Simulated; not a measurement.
# 2H-MoSSe bilayer (2H stacking) in a perpendicular field, part 4 of 4

Aim: how the 2H-MoSSe bilayer (2H stacking) screens a field along its normal, and what the field does to its bands. A positive field points along +c.

Plane-wave DFT, PBE-D3(BJ), built-in PAW (the session's first sound run).

So far. Step 15 (Response at this level): The induced dipole is that of a conductor 10.85 Å thick. Step 16 (Same geometry, cutoff 420 eV, functional PBE): The dipole is -0.0157 e·Å.

### Step 17. Same geometry, cutoff 420 eV, functional PBE (run 2)

Level of this step: plane-wave DFT, PBE, built-in PAW.

The same run in the opposite field.

input.yaml reads:

```yaml
crystal:
  lattice:
    - [3.214508644, 0.0, 0.0]
    - [-1.607254322, 2.7838461464, 0.0]
    - [0.0, 0.0, 27.4574221067]
  atoms:
    - { symbol: Se, position: [0.3333333333, 0.6666666667, 0.3277802251] }
    - { symbol: Mo, position: [0.0, 0.0, 0.3900399694] }
    - { symbol: S, position: [0.3333333333, 0.6666666667, 0.4458625747] }
    - { symbol: Se, position: [0.0, 0.0, 0.5541124515] }
    - { symbol: Mo, position: [0.3333333333, 0.6666666667, 0.6163526806] }
    - { symbol: S, position: [0.0, 0.0, 0.6722197749] }
kpoints:
  mp_grid: { grid: [6, 6, 1] }
hamiltonian:
  xc: pbe
scf:
  occupations: { method: fermi_dirac, width: 0.05 }
  convergence: { dr2_threshold: 1.0e-09 }
efield:
  axis: 3
  dipole_correction: true
  ramp_position: 0.97
  ramp_width: 0.06
  amplitude: -0.1
output:
  write_potential: true
  write_density: true
  volumetric_format: npy
```

Run with:

```bash
$ dft run input.yaml --threads 4 --pin off --max-ram 6144MiB --backend cpu --events-out ev --progress --plain --runs-dir out
```

Numbers of over 12 decimals in the logs are rounded to 6 here.

Log:

```text
[...]
Crystal: 6 atoms, lattice volume = 245.708 Å³
Basis set: ecut = 420 eV, 4867 PW (Γ)
Bands: 44, of which v1, the nominal top of the filled ones, is band 36 counted from 1 (35 counted from 0)
Symmetry: 6 space group operations
[...]
k-points: 7 of 36 (time reversal used)
[...]
k-point 0: bands = [... 32 lower, 1.3212, 1.3212, 2.0313, 2.6423, 4.7587, 4.7587, 5.1256, 5.1256, ... 4 higher]
  k-point 1: bands = [... 32 lower, 0.9502, 1.2446, 1.8220, 2.1730, 4.0784, 4.4957, 4.5896, 4.8930, ... 4 higher]
  k-point 2: bands = [... 32 lower, 0.8653, 1.0333, 1.4287, 1.5292, 3.9733, 4.0897, 4.6067, 4.6604, ... 4 higher]
  k-point 6: bands = [... 32 lower, -0.1150, 0.3282, 1.8909, 2.4538, 3.5789, 4.1427, 4.5616, 5.2739, ... 4 higher]
[key lines of the parts left out:]
SCF converged after 17 iterations
Free energy (F): -22658.912363 eV
Fermi energy:    3.056474 eV
Dipole field:    D = -0.090329 V/Å  (p = -0.122655 e·Å, saw-weighted, corrected)
```

Wall time 3.7 s (4 threads of Arm Neoverse V1, shared host); peak memory 0.57 GiB; 14 s of CPU time.

The dipole is -0.123 e·Å.

### Step 18. Response at this level

This step: plane-wave DFT, PBE, built-in PAW; response to a field along the normal, atoms held.

The induced dipole is that of a conductor 10.81 Å thick.

### Step 19. Same geometry, cutoff 500 eV, functional r2SCAN

This step: plane-wave DFT, r2SCAN, built-in PAW.

The geometry is kept and the functional is r2SCAN; other changes against the main runs: SCF threshold 1.0e-10 → 1.0e-09 eV, cutoff 420 → 500, k-mesh 18×18×1 → 6×6×1 and no dispersion term, which doesn't act on the electrons.

input.yaml, as its differences from that of step 17:

```diff
@@ -15,3 +15,3 @@
 hamiltonian:
-  xc: pbe
+  xc: r2scan
 scf:
@@ -24,3 +24,3 @@
   ramp_width: 0.06
-  amplitude: -0.1
+  amplitude: 0.1
 output:
```

Log:

```text
[...]
Crystal: 6 atoms, lattice volume = 245.708 Å³
Basis set: ecut = 500 eV, 6215 PW (Γ), exchange–correlation on 96×96×864 points (64 copies of the dense FFT grid, shifted against one another)
Bands: 44, of which v1, the nominal top of the filled ones, is band 36 counted from 1 (35 counted from 0)
Symmetry: 6 space group operations
[...]
k-points: 7 of 36 (time reversal used)
[...]
k-point 0: bands = [... 32 lower, 1.1276, 1.1276, 1.8427, 2.5161, 4.6535, 4.6535, 4.9721, 4.9721, ... 4 higher]
  k-point 1: bands = [... 32 lower, 0.7413, 1.0103, 1.5856, 2.0722, 3.9582, 4.4442, 4.4631, 4.8980, ... 4 higher]
  k-point 2: bands = [... 32 lower, 0.4782, 0.7558, 1.2153, 1.4035, 3.8441, 3.9312, 4.6269, 4.6734, ... 4 higher]
  k-point 6: bands = [... 32 lower, -0.4611, 0.0731, 1.6057, 2.3397, 3.3946, 4.1331, 4.4903, 5.1792, ... 4 higher]
[key lines of the parts left out:]
SCF converged after 14 iterations
Free energy (F): -22708.089138 eV
Fermi energy:    2.920622 eV
Dipole field:    D = -0.012296 V/Å  (p = -0.016697 e·Å, saw-weighted, corrected)
```

Wall time 8.3 s (4 threads); peak memory 0.99 GiB.

The dipole is -0.0167 e·Å.

### Step 20. Same geometry, cutoff 500 eV, functional r2SCAN (run 2)

The same run in the opposite field.

input.yaml, as its differences from that of step 19:

```diff
@@ -24,3 +24,3 @@
   ramp_width: 0.06
-  amplitude: 0.1
+  amplitude: -0.1
 output:
```

Log:

```text
[...]
Crystal: 6 atoms, lattice volume = 245.708 Å³
Basis set: ecut = 500 eV, 6215 PW (Γ), exchange–correlation on 96×96×864 points (64 copies of the dense FFT grid, shifted against one another)
Bands: 44, of which v1, the nominal top of the filled ones, is band 36 counted from 1 (35 counted from 0)
Symmetry: 6 space group operations
[...]
k-points: 7 of 36 (time reversal used)
[...]
k-point 0: bands = [... 32 lower, 1.0543, 1.0543, 1.8422, 2.4774, 4.7381, 4.7381, 5.0718, 5.0718, ... 4 higher]
  k-point 1: bands = [... 32 lower, 0.6715, 1.0027, 1.6110, 1.9898, 4.0603, 4.5051, 4.5335, 4.8663, ... 4 higher]
  k-point 2: bands = [... 32 lower, 0.5729, 0.7992, 1.1437, 1.3217, 3.9341, 4.0225, 4.5855, 4.6007, ... 4 higher]
  k-point 6: bands = [... 32 lower, -0.4427, -0.0002, 1.6982, 2.2682, 3.4873, 4.0597, 4.5600, 5.2737, ... 4 higher]
[key lines of the parts left out:]
SCF converged after 14 iterations
Free energy (F): -22708.103059 eV
Fermi energy:    2.944387 eV
Dipole field:    D = -0.090207 V/Å  (p = -0.122490 e·Å, saw-weighted, corrected)
```

It took 8.3 s on 4 threads; peak memory 0.99 GiB.

The dipole is -0.122 e·Å.

### Step 21. Response at this level

This step: plane-wave DFT, r2SCAN, built-in PAW; response to a field along the normal, atoms held.

The induced dipole is that of a conductor 10.70 Å thick.

### Step 22. Same geometry, cutoff 420 eV, functional HSE06

This step: plane-wave DFT, HSE06, built-in PAW.

The geometry is kept and the functional is HSE06; other changes against the main runs: SCF threshold 1.0e-10 → 1.0e-09 eV, k-mesh 18×18×1 → 6×6×1 and no dispersion term, which doesn't act on the electrons.

input.yaml, as its differences from that of step 20:

```diff
@@ -15,3 +15,3 @@
 hamiltonian:
-  xc: r2scan
+  xc: hse06
 scf:
@@ -24,3 +24,3 @@
   ramp_width: 0.06
-  amplitude: -0.1
+  amplitude: 0.1
 output:
```

Log:

```text
[...]
Crystal: 6 atoms, lattice volume = 245.708 Å³
Basis set: ecut = 420 eV, 4867 PW (Γ)
Bands: 44, of which v1, the nominal top of the filled ones, is band 36 counted from 1 (35 counted from 0)
Symmetry: 6 space group operations
[...]
k-points: 7 of 36 (time reversal used)
[...]
k-point 1: bands = [... 32 lower, 0.4358, 0.6733, 1.2709, 1.7934, 4.1597, 4.7116, 4.7166, 5.1965]
  k-point 2: bands = [... 32 lower, 0.1193, 0.3742, 0.9245, 1.0680, 4.0458, 4.1620, 4.8922, 4.9724]
  k-point 6: bands = [... 32 lower, -0.9124, -0.3383, 1.3630, 2.1666, 3.5244, 4.3314, 4.7622, 5.4993]
  guard bands above this table: 4 of the run's 44 bands. The solve was not asked for them (output.publish_guard_bands: true or output.eigenvalues: true publishes all)
[key lines of the parts left out:]
Free energy (F): -22666.865001 eV
Fermi energy:    2.878182 eV
Dipole field:    D = -0.016108 V/Å  (p = -0.021873 e·Å, saw-weighted, corrected)
```

It took 43 s on 4 threads; peak memory 3.2 GiB; 2.7 min of CPU time.

The dipole is -0.0219 e·Å.

### Step 23. Same geometry, cutoff 420 eV, functional HSE06 (run 2)

The same run in the opposite field.

input.yaml, as its differences from that of step 22:

```diff
@@ -24,3 +24,3 @@
   ramp_width: 0.06
-  amplitude: 0.1
+  amplitude: -0.1
 output:
```

Log:

```text
[...]
Crystal: 6 atoms, lattice volume = 245.708 Å³
Basis set: ecut = 420 eV, 4867 PW (Γ)
Bands: 44, of which v1, the nominal top of the filled ones, is band 36 counted from 1 (35 counted from 0)
Symmetry: 6 space group operations
[...]
k-points: 7 of 36 (time reversal used)
[...]
--- Band table (eV; the first three rows and the last of 7) ---
  k-point 0: bands = [... 32 lower, 0.7998, 0.7998, 1.5436, 2.2396, 5.0386, 5.0386, 5.3964, 5.3964]
  k-point 1: bands = [... 32 lower, 0.3602, 0.6673, 1.2927, 1.7072, 4.2706, 4.7613, 4.8070, 5.1621]
  k-point 2: bands = [... 32 lower, 0.2201, 0.4145, 0.8477, 0.9812, 4.1432, 4.2595, 4.8505, 4.8947]
  k-point 6: bands = [... 32 lower, -0.8955, -0.4151, 1.4617, 2.0900, 3.6234, 4.2525, 4.8366, 5.5998]
[...]
[key lines of the parts left out:]
Free energy (F): -22666.879895 eV
Fermi energy:    2.902653 eV
Dipole field:    D = -0.093560 V/Å  (p = -0.127043 e·Å, saw-weighted, corrected)
```

It took 42 s on 4 threads; peak memory 3.2 GiB; 2.7 min of CPU time.

The dipole is -0.127 e·Å.

### Step 24. The series together

Times are for 4 threads of Arm Neoverse V1, shared host. Results by setting:

```csv
no.,functional,field,dipole along the normal (e·Å),time,memory (GiB)
1,lda,0.1 V/Å,-0.01184,3.5 s,0.55
2,lda,-0.1 V/Å,-0.1192,3.5 s,0.55
3,pbe,0.1 V/Å,-0.01569,3.7 s,0.57
4,pbe,-0.1 V/Å,-0.1227,3.7 s,0.57
5,r2scan,0.1 V/Å,-0.01670,8.3 s,0.99
6,r2scan,-0.1 V/Å,-0.1225,8.3 s,0.99
7,hse06,0.1 V/Å,-0.02187,43 s,3.2
8,hse06,-0.1 V/Å,-0.1270,42 s,3.2
```

### Step 25. Response at this level

This step: plane-wave DFT, HSE06, built-in PAW; response to a field along the normal, atoms held.

The induced dipole is that of a conductor 10.63 Å thick.

### Step 26. Varying the input

This step: plane-wave DFT, PBE-D3(BJ), built-in PAW.

An input spoilt on purpose, to show how the run answers: it repeats the earlier run at 0.03 V/Å with efield.axis from 3 to 1, and scf.max_iter set to 75.

input.yaml, the sections that differ from step 23:

```yaml
kpoints:
  mp_grid: { grid: [18, 18, 1] }
  band_path:
    path: [[0, 0, 0], [0.5, 0, 0], [0.33333333, 0.33333333, 0], [0, 0, 0]]
    npoints: 16
hamiltonian:
  xc: pbe
  dispersion: d3bj
scf:
  occupations: { method: fermi_dirac, width: 0.05 }
  convergence: { dr2_threshold: 1.0e-10 }
  max_iter: 75
efield:
  axis: 1
  dipole_correction: true
  ramp_position: 0.97
  ramp_width: 0.06
  amplitude: 0.03
# crystal, output: as in step 23
```

Log:

```text
Engine: dft, aarch64-unknown-linux-gnu
Pseudopotentials: kind: paw
Pseudopotential: Se, paw, valence charge 16, recommended cutoff 420 eV (normal), Se.paw
Pseudopotential: Mo, paw, valence charge 14, recommended cutoff 420 eV (normal), Mo.paw
Pseudopotential: S, paw, valence charge 6, recommended cutoff 420 eV (normal), S.paw
Functional definition: PBE
  parameter kappa = 0.804
  parameter beta = 0.066725
  exchange = pbe_x(kappa = kappa, mu = beta*pi^2/3)
  correlation = pbe_c(beta = beta)
Crystal: 6 atoms, lattice volume = 245.708 Å³
Basis set: ecut = 420 eV, 4867 PW (Γ)
Bands: 44, of which v1, the nominal top of the filled ones, is band 36 counted from 1 (35 counted from 0)
Symmetry: 2 space group operations
k-points: 91 of 324 (time reversal used)
Non-local potential: Se, projectors of the file, l = 0: 2, l = 1: 2, l = 2: 3, l = 3: 1
Non-local potential: Mo, projectors of the file, l = 0: 3, l = 1: 2, l = 2: 2, l = 3: 1
Non-local potential: S, projectors of the file, l = 0: 2, l = 1: 2, l = 2: 2
PAW form: soft (Blöchl's): semilocal exchange-correlation on the pseudo side does not see the compensation charge
PAW one-centre angular grid: Se, 590 points (default); XC on 64 Gauss nodes
PAW one-centre angular grid: Mo, 590 points (default); XC on 64 Gauss nodes
PAW one-centre angular grid: S, 110 points (default); XC on 64 Gauss nodes
Initial density: superposition of atomic densities (neutral atoms: chi_scale 0, normalization atom, screened)
Initial wavefunctions: pseudopotential atomic-orbital guess
Functional: x = pbe(κ = 0.804, μ = 0.219515), c = pbe(β = 0.066725)
Error: efield: ion 1 (Mo) at fractional coordinate 0.0000 along the field axis lies inside the sawtooth ramp with 2 of the planes that the density is read on at each end, [0.8867, 0.1133] — the ramp must sit in vacuum (an ion there feels the fictitious reversed slope); set or move the ramp (efield.ramp_position / ramp_width) or move the geometry
```

The job ended after 0.36 s (4 threads; peak memory 0.58 GiB).

The input was rejected at the start.

The program's message: “Error: efield: ion 1 (Mo) at fractional coordinate 0.0000 along the field axis lies inside the sawtooth ramp with 2 of the planes that the density is read on at each end, [0.8867, 0.1133] — the ramp m …”

The fault put into the input: the field along an axis without vacuum.

### Step 27. A changed input

Another changed input: it repeats the earlier run at 0.03 V/Å with scf.n_extra_bands to 16, basis.ecutrho_ratio to 12 and accuracy to low.

input.yaml, as its differences from that of step 26:

```diff
@@ -23,5 +23,5 @@
   convergence: { dr2_threshold: 1.0e-10 }
-  max_iter: 75
+  n_extra_bands: 16
 efield:
-  axis: 1
+  axis: 3
   dipole_correction: true
@@ -34 +34,4 @@
   volumetric_format: npy
+basis:
+  ecutrho_ratio: 12
+accuracy: low
```

Log:

```text
[...]
Crystal: 6 atoms, lattice volume = 245.708 Å³
Basis set: ecut = 420 eV, 4867 PW (Γ)
Bands: 52, of which v1, the nominal top of the filled ones, is band 36 counted from 1 (35 counted from 0)
Symmetry: 6 space group operations
[...]
k-points: 37 of 324 (time reversal used)
[...]
SCF iter   1: F=—  HF=-22663.698570 eV  |F-HF|=—  |Δ(HF+E_count)|=         —  Δρ=5.35e-2  dr2=1.08e1  ethr=3.10e-3  p=0.017 e·Å  D=1.29e-2 V/Å  ΔV_dip=-0.35 eV  dr2_dipole=1.59e-1  V_vac-E_F(+/−)=5.34/4.94 eV  ⟨swp⟩=10.3  Hψ=10182  notcnv=0  defer=46
[...]
SCF iter  16: F=-22661.265224 eV  HF=-22661.265224 eV  |F-HF|=4.37e-11  |Δ(HF+E_count)|=  1.82e-11  Δρ=9.54e-8  dr2=9.21e-11  ethr=1.00e-12  p=-0.053 e·Å  D=-3.94e-2 V/Å  ΔV_dip=1.08 eV  dr2_dipole=2.07e-11  V_vac-E_F(+/−)=5.66/3.82 eV  ⟨swp⟩=14.5  Hψ=9078  notcnv=0
SCF 1 converged in 16 iterations: F = -22661.265224 eV  dr2 = 9.21e-11
[...]
SCF converged after 16 iterations
Free energy (F): -22661.265224 eV
[...]
Internal energy: -22661.265213 eV  (E = F + TS)
E sigma→0 (E₀):  -22661.265219 eV
Entropy (-TS):   -0.000011 eV (-0.002 meV/atom)
Fermi energy:    3.046253 eV
Dipole field:    D = -0.039367 V/Å  (p = -0.053455 e·Å, saw-weighted, corrected)
Work function:   not extracted (applied field tilts the vacuum); planar V_es + V_field profile in the machine report
[...]
--- Band table (eV; the first three rows and the last of 37) ---
  k-point 0: bands = [... 32 lower, 1.3661, 1.3661, 2.0357, 2.6640, 4.7057, 4.7057, 5.0616, 5.0616, ... 12 higher]
  k-point 1: bands = [... 32 lower, 1.3004, 1.3522, 2.0615, 2.6104, 4.6386, 4.7549, 4.8686, 5.0222, ... 12 higher]
  k-point 2: bands = [... 32 lower, 1.1391, 1.3203, 2.0387, 2.4495, 4.3843, 4.5899, 4.7321, 5.0657, ... 12 higher]
  k-point 36: bands = [... 32 lower, -0.1314, 0.3732, 1.8314, 2.4964, 3.5210, 4.1881, 4.5178, 5.2131, ... 12 higher]
```

Elapsed: 29 s, on 4 threads; peak memory 1.2 GiB.

| quantity | this run | earlier run | difference |
| --- | --- | --- | --- |
| dipole along the normal (e·Å) | -0.05346 | -0.05344 | -1.5e-5 |
| gap along the path (eV) | 0.8530 | 0.8530 | -3.0e-6 |
| smallest direct gap along the path (eV) | 1.025 | 1.025 | -7.0e-6 |

Nothing in the table moves by 0.01 in its unit (for the dipole 0.5 % and 5e-5 e·Å). The run took 16 SCF cycles against 17.

The change did no harm here.

### Step 28. Results

```yaml
gap_without_field: 0.870 eV
ionisation_energy_upper_face: 5.84 eV
electron_affinity_upper_face: 4.97 eV
step_between_the_vacuum_levels: 1.40 eV
equivalent_conductor_thickness_atoms_held: 10.8 Å
equivalent_conductor_thickness_atoms_relaxed: 10.8 Å
equivalent_conductor_thickness_lda: 10.9 Å
equivalent_conductor_thickness_pbe: 10.8 Å
equivalent_conductor_thickness_r2scan: 10.7 Å
equivalent_conductor_thickness_hse06: 10.6 Å
```

The induced dipole equals that of a perfect conductor 10.81 Å thick, while the outer atoms lie 9.46 Å apart; an out-of-plane ε follows only once a thickness t is chosen, by 1 − 1/ε = 10.81 Å / t. The two faces differ: the vacuum level above lies 1.40 eV higher than the one below. The gap goes from 0.87 eV to 0.99 eV at -0.25 V/Å. Across the functionals the thickness runs from 10.63 to 10.85 Å; those runs use a coarser k-mesh, so they are to be compared with each other. With the field reversed the gap is 0.71 eV at 0.25 V/Å. Semilocal functionals give gaps that are too small, and excitons are not included. Spin-orbit coupling is left out, which matters for the bands of elements this heavy.

[Logs are printed without paths, hosts, clocks, repeated set-up lines and the standing remarks that a program may print on its own settings, such as how far it seeks lower states.]

[Hosts, paths, dates, database ids (printed as entryN), source tags and the programs' standing remarks are cut or masked in the printed files.]

[Maps of the electrostatic potential energy from the program leave out the sawtooth potential of an applied field or a dipole correction, so their vacuum need not be flat; planar profiles and work functions include it.]
